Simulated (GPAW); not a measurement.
## 1T-TaSSe monolayer in an electric field

How does 1T-TaSSe monolayer screen a perpendicular field?

Method: GPAW, PAW setups; layer in a repeated cell with vacuum, relaxation of atoms and in-plane cell, in the first sound run; inputs show where later runs differ, in GPAW 26.7.0.

### Step 1. Starting point

The cell holds 3 atoms: 1 Se, 1 Ta and 1 S. Its edges and angles: a = 3.405 Å, b = 3.405 Å, c = 19.625 Å, α = 90.0°, β = 90.0°, γ = 120.0°. Vacuum lies along c.

### Step 2. Relaxation

The atoms are relaxed first, since the surface dipole, and with it the work function, follows the positions of the outer layers.

run.py reads:

```python
import json
import numpy as np
from ase import Atoms
from ase.filters import FrechetCellFilter
from ase.optimize import BFGS
from gpaw import GPAW, PW

slab = Atoms(
    ['Se', 'Ta', 'S'],
    positions=[
        [1.70250, 0.98294, 8.00000],
        [0.00000, 0.00000, 9.92297],
        [-0.00000, 1.96588, 11.62454]],
    cell=[[3.405, 0.0, 0.0], [-1.7025, 2.94882, 0.0], [0.0, 0.0, 19.6245]],
    pbc=[True, True, True])

slab.calc = GPAW(mode=PW(600), xc='PBE', kpts={'size': (9, 9, 1), 'gamma': True},
                 occupations={'name': 'fermi-dirac', 'width': 0.05}, nbands='160%',
                 convergence={'density': 1e-05}, maxiter=200,
                 symmetry={'tolerance': 1e-3}, txt='slab.txt')
result = {}
# The in-plane cell is free; stress needs a cell that repeats along all three vectors
path = []
opt = BFGS(FrechetCellFilter(slab, mask=[1, 1, 0, 0, 0, 1]), maxstep=0.2)
opt.attach(lambda: path.append((slab.get_potential_energy(), slab.positions.tolist(), slab.get_forces().tolist())))
result['relaxed'] = bool(opt.run(fmax=0.02, steps=45))
result['path'] = path
result['cell'] = slab.cell.tolist()
print('in-plane lattice', slab.cell.cellpar().round(4)[[0, 1, 5]])
energy = slab.get_potential_energy()
fermi = slab.calc.get_fermi_level()
v = slab.calc.get_electrostatic_potential().mean((0, 1)) - fermi
n = slab.calc.get_pseudo_density().mean((0, 1))
L = slab.cell[2, 2]
z = np.arange(len(v)) * L / len(v)
low, high = slab.positions[:, 2].min(), slab.positions[:, 2].max()
below, above = np.interp([low - 5.8, high + 5.8], z, v)
slopes = [np.interp(x, z, np.gradient(v, z)) for x in (low - 5.8, high + 5.8)]
eps = np.array([[slab.calc.get_eigenvalues(k, s) for k in range(len(slab.calc.get_ibz_k_points()))]
                for s in range(slab.calc.get_number_of_spins())]) - fermi
top, bottom = eps[eps < 0].max(), eps[eps > 0].min()
dipole = slab.get_dipole_moment()[2]
print(f'energy {energy:.4f} eV, Fermi level {fermi:.4f} eV, dipole {dipole:.5f} e A')
print(f'potential 5.8 A off the faces, from the Fermi level: lower {below:.4f} eV, upper {above:.4f} eV')
print(f'slope of the potential there: lower {slopes[0]:.5f}, upper {slopes[1]:.5f} eV/A')
print(f'nearest levels on the mesh: {top:.4f} and {bottom:.4f} eV')
print('magnetic moment', round(slab.get_magnetic_moment(), 3))
result.update(energy=energy, fermi=fermi, dipole=dipole, below=below, above=above, slopes=slopes, edges=[top, bottom],
              z=z.tolist(), v=v.tolist(), n=n.tolist(), positions=slab.positions.tolist(),
              forces=slab.get_forces(apply_constraint=False).tolist(), moments=slab.get_magnetic_moments().tolist())
json.dump(result, open('result.json', 'w'))
```

Launch:

```sh
$ OMP_NUM_THREADS=1 OPENBLAS_NUM_THREADS=1 python run.py
```

What it wrote:

```text
Step          Energy          fmax
BFGS:    0      -19.671665        2.362470
BFGS:    1      -19.835165        1.970210
BFGS:    2      -20.107616        0.968384
BFGS:    3      -20.142025        0.441074
BFGS:    4      -20.151526        0.418500
BFGS:    5      -20.194018        0.232880
BFGS:    6      -20.195819        0.103719
BFGS:    7      -20.196045        0.045438
BFGS:    8      -20.196119        0.001748
in-plane lattice [  3.4413   3.4413 120.    ]
energy -20.1886 eV, Fermi level -0.9862 eV, dipole -0.02910 e A
potential 5.8 A off the faces, from the Fermi level: lower 4.8551 eV, upper 4.9819 eV
slope of the potential there: lower -0.02621, upper -0.02621 eV/A
nearest levels on the mesh: -0.1580 and 0.0232 eV
magnetic moment 0.0
```

Wall time 4.1 min (1 thread of Arm Neoverse V1, shared host); peak memory 0.33 GiB.

This step gave:

```yaml
dipole_along_the_normal: -0.02910 e·Å
levels_nearest_the_fermi_level_on_the_mesh: -0.1580, 0.02317 eV from the Fermi level
```

Table of electrostatic potential energy of an electron (without an applied field's), less the Fermi level, planar mean by z:

z (Å), electrostatic potential energy of an electron (without an applied field's), less the Fermi level, planar mean (eV) and a bar from the least value:
```
        0        4.9 ##############################
        1        4.9 ##############################
        2        4.9 ##############################
        3        4.8 ##############################
        4        4.8 ##############################
        5        4.8 ##############################
        6        4.7 ##############################
        7        3.5 ############################
        8      -14.4 ######
        9       -5.3 #################
       10      -19.7 
       11       -9.0 #############
       12       -1.3 ######################
       13        4.8 ##############################
       14        5.1 ##############################
       15        5.0 ##############################
       16        5.0 ##############################
       17        5.0 ##############################
       18        5.0 ##############################
       19        4.9 ##############################
```

Pseudo valence density, planar mean against z:

z (Å), pseudo valence density, planar mean (e/Å³) and a bar from the least value:
```
     0.00       0.00 
     0.53       0.00 
     1.05       0.00 
     1.58       0.00 
     2.10       0.00 
     2.63       0.00 
     3.15       0.00 
     3.68       0.00 
     4.21       0.00 
     4.73       0.00 
     5.26       0.00 
     5.78       0.00 
     6.31       0.01 
     6.83       0.04 #
     7.36       0.17 #####
     7.88       0.35 #########
     8.41       0.32 #########
     8.94       0.40 ###########
     9.46       0.61 ################
     9.99       1.12 ##############################
    10.51       0.53 ##############
    11.04       0.46 ############
    11.56       0.36 ##########
    12.09       0.23 ######
    12.62       0.05 #
    13.14       0.01 
    13.67       0.00 
    14.19       0.00 
    14.72       0.00 
    15.24       0.00 
    15.77       0.00 
    16.30       0.00 
    16.82       0.00 
    17.35       0.00 
    17.87       0.00 
    18.40       0.00 
    18.92       0.00 
    19.45       0.00
```

The relaxation lowered the energy of the cell by 0.527 eV (energies extrapolated to zero smearing; the optimiser's log prints free energies). The largest force left on a free atom is 0.0017 eV/Å.

### Step 3. Plane waves, PBE

With the geometry fixed, the planar mean of the potential gives the vacuum level on each side.

This step: GPAW, PAW setups; slab in vacuum (GPAW 26.7.0).

The cell differs from the one that the last finished run ended in (c 19.625 → 19.186 Å).

Changes to run.py since step 2:

```diff
@@ -3,4 +3,2 @@
 from ase import Atoms
-from ase.filters import FrechetCellFilter
-from ase.optimize import BFGS
 from gpaw import GPAW, PW
@@ -10,21 +8,14 @@
     positions=[
-        [1.70250, 0.98294, 8.00000],
-        [0.00000, 0.00000, 9.92297],
-        [-0.00000, 1.96588, 11.62454]],
-    cell=[[3.405, 0.0, 0.0], [-1.7025, 2.94882, 0.0], [0.0, 0.0, 19.6245]],
-    pbc=[True, True, True])
+        [1.72066, 0.99342, 8.00000],
+        [0.00000, -0.00000, 9.69884],
+        [0.00000, 1.98684, 11.18643]],
+    cell=[[3.44131, 0.0, 0.0], [-1.72066, 2.98027, 0.0], [0.0, 0.0, 19.1864]],
+    pbc=[True, True, False])
 
-slab.calc = GPAW(mode=PW(600), xc='PBE', kpts={'size': (9, 9, 1), 'gamma': True},
+slab.calc = GPAW(mode=PW(400), xc='PBE', kpts={'size': (9, 9, 1), 'gamma': True},
                  occupations={'name': 'fermi-dirac', 'width': 0.05}, nbands='160%',
                  convergence={'density': 1e-05}, maxiter=200,
+                 poissonsolver={'dipolelayer': 'xy'},
                  symmetry={'tolerance': 1e-3}, txt='slab.txt')
 result = {}
-# The in-plane cell is free; stress needs a cell that repeats along all three vectors
-path = []
-opt = BFGS(FrechetCellFilter(slab, mask=[1, 1, 0, 0, 0, 1]), maxstep=0.2)
-opt.attach(lambda: path.append((slab.get_potential_energy(), slab.positions.tolist(), slab.get_forces().tolist())))
-result['relaxed'] = bool(opt.run(fmax=0.02, steps=45))
-result['path'] = path
-result['cell'] = slab.cell.tolist()
-print('in-plane lattice', slab.cell.cellpar().round(4)[[0, 1, 5]])
 energy = slab.get_potential_energy()
```

What it wrote:

```text
energy -20.1592 eV, Fermi level -0.8987 eV, dipole -0.02136 e A
potential 5.8 A off the faces, from the Fermi level: lower 4.7327 eV, upper 5.1107 eV
slope of the potential there: lower 0.00000, upper 0.00002 eV/A
nearest levels on the mesh: -0.1580 and 0.0231 eV
magnetic moment 0.0
```

Wall time 18 s (1 thread); peak memory 0.19 GiB.

Numbers from this step:

- dipole along the normal: -0.02136 e·Å
- levels nearest the Fermi level on the mesh: -0.1580, 0.02312 eV from the Fermi level
- upper work function: 5.111 eV
- lower work function: 4.733 eV

Table of electrostatic potential energy of an electron (without an applied field's), less the Fermi level, planar mean by z:

```csv
z (Å),"electrostatic potential energy of an electron (without an applied field's), less the Fermi level, planar mean (eV)"
0.0,4.92
0.5,4.73
1.0,4.73
1.5,4.73
2.0,4.73
2.5,4.73
3.0,4.73
3.5,4.73
4.0,4.73
4.5,4.73
5.0,4.73
5.5,4.71
6.0,4.61
6.5,4.20
7.0,2.28
7.5,-5.59
8.0,-18.7
8.5,-7.93
9.0,-7.10
9.5,-18.1
10.0,-16.0
10.5,-7.15
11.0,-13.9
11.5,-8.62
12.0,1.78
12.5,4.44
13.0,4.98
13.5,5.08
14.0,5.10
14.5,5.11
15.0,5.11
15.5,5.11
16.0,5.11
16.5,5.11
17.0,5.11
17.5,5.11
18.0,5.11
18.5,5.11
19.0,5.02
```

Pseudo valence density, planar mean against z:

```csv
z (Å),"pseudo valence density, planar mean (e/Å³)"
0.00,0
0.43,0
1.07,0
1.49,0
2.13,1.3e-6
2.56,1.7e-6
2.98,2.5e-6
3.62,3.2e-6
4.05,1.5e-5
4.69,1.2e-4
5.12,4.1e-4
5.54,0.00147
6.18,0.0103
6.61,0.0381
7.25,0.220
7.67,0.351
8.10,0.249
8.74,0.398
9.17,0.529
9.81,1.10
10.23,0.569
10.87,0.458
11.30,0.355
11.72,0.297
12.36,0.0587
12.79,0.0149
13.43,0.00188
13.86,4.8e-4
14.28,1.3e-4
14.92,1.7e-5
15.35,4.3e-6
15.99,0
16.41,0
16.84,0
17.48,0
17.91,0
18.55,0
18.97,0
```

The potential is flat to 2.4e-5 eV/Å where it is read, so the vacuum is wide enough.

### Step 4. In a field

A uniform field along the normal polarises the slab; the atoms stay fixed, so this is the electronic response alone.

Changes to run.py since step 3:

```diff
@@ -4,2 +4,3 @@
 from gpaw import GPAW, PW
+from gpaw.external import ConstantElectricField
 
@@ -18,2 +19,3 @@
                  poissonsolver={'dipolelayer': 'xy'},
+                 external=ConstantElectricField(-0.2, [0, 0, 1]),
                  symmetry={'tolerance': 1e-3}, txt='slab.txt')
```

What it wrote:

```text
energy -20.1694 eV, Fermi level -0.8904 eV, dipole -0.08051 e A
potential 5.8 A off the faces, from the Fermi level: lower 4.1995 eV, upper 5.6199 eV
slope of the potential there: lower 0.00001, upper 0.00003 eV/A
nearest levels on the mesh: -0.1582 and 0.0235 eV
magnetic moment 0.0
```

It took 61 s on 1 thread; peak memory 0.27 GiB.

Numbers from this step:

- dipole along the normal: -0.08051 e·Å
- levels nearest the Fermi level on the mesh: -0.1582, 0.02347 eV from the Fermi level
- potential below the slab, the applied field's own ramp left out: 4.199 eV from the Fermi level
- potential above the slab, the applied field's own ramp left out: 5.620 eV from the Fermi level

Electrostatic potential energy of an electron (without an applied field's), less the Fermi level, planar mean against z:

```csv
z (Å),"electrostatic potential energy of an electron (without an applied field's), less the Fermi level, planar mean (eV)"
0.0,4.91
0.5,4.20
1.0,4.20
1.5,4.20
2.0,4.20
2.5,4.20
3.0,4.20
3.5,4.20
4.0,4.20
4.5,4.20
5.0,4.19
5.5,4.18
6.0,4.09
6.5,3.69
7.0,1.81
7.5,-5.99
8.0,-19.0
8.5,-8.14
9.0,-7.21
9.5,-18.1
10.0,-15.9
10.5,-6.97
11.0,-13.6
11.5,-8.26
12.0,2.21
12.5,4.92
13.0,5.48
13.5,5.59
14.0,5.61
14.5,5.62
15.0,5.62
15.5,5.62
16.0,5.62
16.5,5.62
17.0,5.62
17.5,5.62
18.0,5.62
18.5,5.62
19.0,5.29
```

The dipole is now -0.0805 e Å, against -0.021 in the run without a field.

### Step 5. In a field

Changes to run.py since step 4:

```diff
@@ -19,3 +19,3 @@
                  poissonsolver={'dipolelayer': 'xy'},
-                 external=ConstantElectricField(-0.2, [0, 0, 1]),
+                 external=ConstantElectricField(-0.1, [0, 0, 1]),
                  symmetry={'tolerance': 1e-3}, txt='slab.txt')
```

What it wrote:

```text
energy -20.1628 eV, Fermi level -0.8942 eV, dipole -0.05097 e A
potential 5.8 A off the faces, from the Fermi level: lower 4.4655 eV, upper 5.3648 eV
slope of the potential there: lower 0.00000, upper 0.00003 eV/A
nearest levels on the mesh: -0.1581 and 0.0233 eV
magnetic moment 0.0
```

Elapsed: 58 s, on 1 thread; peak memory 0.27 GiB.

Numbers from this step:

| Item | Value |
| --- | --- |
| dipole along the normal | -0.05097 e·Å |
| levels nearest the Fermi level on the mesh | -0.1581, 0.02329 eV from the Fermi level |
| potential below the slab, the applied field's own ramp left out | 4.465 eV from the Fermi level |
| potential above the slab, the applied field's own ramp left out | 5.365 eV from the Fermi level |

Electrostatic potential energy of an electron (without an applied field's), less the Fermi level, planar mean against z:

```csv
z (Å),"electrostatic potential energy of an electron (without an applied field's), less the Fermi level, planar mean (eV)"
0.0,4.92
0.5,4.47
1.0,4.47
1.5,4.47
2.0,4.47
2.5,4.47
3.0,4.47
3.5,4.47
4.0,4.47
4.5,4.46
5.0,4.46
5.5,4.44
6.0,4.35
6.5,3.95
7.0,2.04
7.5,-5.79
8.0,-18.9
8.5,-8.04
9.0,-7.16
9.5,-18.1
10.0,-15.9
10.5,-7.06
11.0,-13.7
11.5,-8.44
12.0,2.00
12.5,4.68
13.0,5.23
13.5,5.34
14.0,5.36
14.5,5.36
15.0,5.36
15.5,5.36
16.0,5.36
16.5,5.36
17.0,5.36
17.5,5.36
18.0,5.36
18.5,5.36
19.0,5.15
```

The dipole is now -0.0510 e Å, against -0.021 in the run without a field.

### Step 6. In a field

Changes to run.py since step 5:

```diff
@@ -19,3 +19,3 @@
                  poissonsolver={'dipolelayer': 'xy'},
-                 external=ConstantElectricField(-0.1, [0, 0, 1]),
+                 external=ConstantElectricField(-0.05, [0, 0, 1]),
                  symmetry={'tolerance': 1e-3}, txt='slab.txt')
```

What it wrote:

```text
energy -20.1606 eV, Fermi level -0.8963 eV, dipole -0.03620 e A
potential 5.8 A off the faces, from the Fermi level: lower 4.5989 eV, upper 5.2376 eV
slope of the potential there: lower 0.00000, upper 0.00003 eV/A
nearest levels on the mesh: -0.1580 and 0.0232 eV
magnetic moment 0.0
```

It took 59 s on 1 thread; peak memory 0.27 GiB.

The electrostatic potential energy of an electron (without an applied field's), less the Fermi level, planar mean by z:

```csv
z (Å),"electrostatic potential energy of an electron (without an applied field's), less the Fermi level, planar mean (eV)"
0.0,4.92
0.5,4.60
1.0,4.60
1.5,4.60
2.0,4.60
2.5,4.60
3.0,4.60
3.5,4.60
4.0,4.60
4.5,4.60
5.0,4.59
5.5,4.57
6.0,4.48
6.5,4.07
7.0,2.16
7.5,-5.69
8.0,-18.8
8.5,-7.99
9.0,-7.13
9.5,-18.1
10.0,-16.0
10.5,-7.10
11.0,-13.8
11.5,-8.53
12.0,1.89
12.5,4.56
13.0,5.10
13.5,5.21
14.0,5.23
14.5,5.24
15.0,5.24
15.5,5.24
16.0,5.24
16.5,5.24
17.0,5.24
17.5,5.24
18.0,5.24
18.5,5.24
19.0,5.09
```

### Step 7. In a field

Changes to run.py since step 6:

```diff
@@ -19,3 +19,3 @@
                  poissonsolver={'dipolelayer': 'xy'},
-                 external=ConstantElectricField(-0.05, [0, 0, 1]),
+                 external=ConstantElectricField(0.05, [0, 0, 1]),
                  symmetry={'tolerance': 1e-3}, txt='slab.txt')
```

What it wrote:

```text
energy -20.1585 eV, Fermi level -0.9013 eV, dipole -0.00665 e A
potential 5.8 A off the faces, from the Fermi level: lower 4.8668 eV, upper 4.9841 eV
slope of the potential there: lower -0.00000, upper 0.00002 eV/A
nearest levels on the mesh: -0.1579 and 0.0230 eV
magnetic moment 0.0
```

The job ended after 59 s (1 thread; peak memory 0.27 GiB).

### Step 8. In a field

Changes to run.py since step 7:

```diff
@@ -19,3 +19,3 @@
                  poissonsolver={'dipolelayer': 'xy'},
-                 external=ConstantElectricField(0.05, [0, 0, 1]),
+                 external=ConstantElectricField(0.1, [0, 0, 1]),
                  symmetry={'tolerance': 1e-3}, txt='slab.txt')
```

What it wrote:

```text
energy -20.1585 eV, Fermi level -0.9040 eV, dipole 0.00813 e A
potential 5.8 A off the faces, from the Fermi level: lower 5.0013 eV, upper 4.8577 eV
slope of the potential there: lower -0.00001, upper 0.00002 eV/A
nearest levels on the mesh: -0.1578 and 0.0229 eV
magnetic moment 0.0
```

Wall time 59 s (1 thread); peak memory 0.27 GiB.

The dipole is now 0.00813 e Å, against -0.021 in the run without a field.

### Step 9. In a field

Changes to run.py since step 8:

```diff
@@ -19,3 +19,3 @@
                  poissonsolver={'dipolelayer': 'xy'},
-                 external=ConstantElectricField(0.1, [0, 0, 1]),
+                 external=ConstantElectricField(0.2, [0, 0, 1]),
                  symmetry={'tolerance': 1e-3}, txt='slab.txt')
```

What it wrote:

```text
energy -20.1608 eV, Fermi level -0.9102 eV, dipole 0.03772 e A
potential 5.8 A off the faces, from the Fermi level: lower 5.2712 eV, upper 4.6057 eV
slope of the potential there: lower -0.00001, upper 0.00002 eV/A
nearest levels on the mesh: -0.1576 and 0.0227 eV
magnetic moment 0.0
```

Run time: 61 s. Hardware: 1 thread; peak memory 0.27 GiB.

Electrostatic potential energy of an electron (without an applied field's), less the Fermi level, planar mean against z:

z (Å), electrostatic potential energy of an electron (without an applied field's), less the Fermi level, planar mean (eV) and a bar from the least value:
```
        0        4.9 ##############################
        1        5.3 ##############################
        2        5.3 ##############################
        3        5.3 ##############################
        4        5.3 ##############################
        5        5.3 ##############################
        6        5.1 ##############################
        7        2.7 ###########################
        8      -18.4 
        9       -7.0 ##############
       10      -16.1 ###
       11      -14.1 #####
       12        1.3 #########################
       13        4.5 #############################
       14        4.6 #############################
       15        4.6 #############################
       16        4.6 #############################
       17        4.6 #############################
       18        4.6 #############################
       19        4.8 #############################
```

The dipole is now 0.0377 e Å, against -0.021 in the run without a field.

(Continued in part 2 of 2.)

[Logs are printed without paths, hosts, clocks, repeated set-up lines and the standing remarks that a program may print on its own settings, such as how far it seeks lower states.]

[Hosts, paths, dates, database ids (printed as entryN), source tags and the programs' standing remarks are cut or masked in the printed files.]
